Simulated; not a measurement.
# ZrSe2 monolayer (1T): optical mode 6 A2u to Bu against strain, fitted and tested on a withheld row

System: ZrSe2 monolayer (1T), 1 Zr and 2 Se in the cell. From the study “ZrSe2 monolayer (1T) under uniaxial strain along a, the zigzag direction, with the width clamped”.

Method: DFT PBE, scalar-relativistic, plane waves, PAW; PAW set soft_1. Settings shared by all rows: cutoff 420 eV. The width is clamped, so the contraction across the strain that a free sheet shows is left out. These are harmonic frequencies at zero temperature: anharmonic shifts, linewidths and thermal expansion are left out. The starting cell was built on a prototype and not taken from a measurement. Only the zone centre was solved, so an instability at another wavevector cannot show here. In a sheet the LO-TO splitting vanishes at the zone centre, so no such term is missing here.

Optical modes are counted from below at rest and tracked from member to member by their patterns, and modes that stay within 0.3 cm⁻¹ of each other stand once; the cell is clamped and the atoms are relaxed.

The table, with one value held back:

```tsv
strain (%)	optical mode 6 A2u to Bu (cm⁻¹)
-3	257.43
-2	254.66
-1	251.86
0	249.03
1	246.21
2	243.41
3	240.67
4	?
5	235.41
```

Q: Choose a law, fit it, and give the withheld optical mode 6 A2u to Bu (strain = 4 %).

**Law.** A mode that keeps its pattern shifts smoothly with strain, linearly at first; a cubic holds the slope and its change. In symbols, ω = c0 + c1 x + c2 x² + c3 x³, x in %, with optical mode 6 A2u to Bu in cm⁻¹.

**Fit.** Least squares on 8 rows gives c0 = 249.031, c1 = -2.8273, c2 = 0.0019361 and c3 = 0.0037427.

```tsv
strain (%)	computed	fit	computed − fit
-3	257.43	257.429	0.001
-2	254.66	254.663	-0.003
-1	251.86	251.856	0.004
0	249.03	249.031	-0.001
1	246.21	246.209	0.001
2	243.41	243.414	-0.004
3	240.67	240.668	0.002
5	235.41	235.411	-0.001
```

At zero strain the mode shifts by -2.83 cm⁻¹, or -1.14 %, for each percent of strain.

**Prediction.** At strain = 4 % the law predicts 237.992 cm⁻¹. The computed value is 237.99 cm⁻¹, within one unit of its last digit of the prediction. The row lies between fitted rows, so this is an interpolation. The miss is of the size of the rounding of the printed values.

Measured cost of this study's runs, whether or not they are used above (PBE, ZrSe2, 3 atoms, cutoff 420 eV), all on 4 threads of AMD EPYC 9R45 (Zen 5), shared host:

| run | k-mesh | runs | wall time |
| --- | --- | --- | --- |
| cell relaxation | 6×6×1 | 1 | 3.9 s |
| cell relaxation | 12×12×1 | 2 | 6.1 to 7 s each |
| DFPT phonons | 12×12×1 | 9 | 36 to 58 s each |
| relaxation of atoms | 12×12×1 | 8 | 9.7 to 12 s each |

[Logs are printed without paths, hosts, clocks, repeated set-up lines and the standing remarks that a program may print on its own settings, such as how far it seeks lower states.]

[Hosts, paths, dates, database ids (printed as entryN), source tags and the programs' standing remarks are cut or masked in the printed files.]
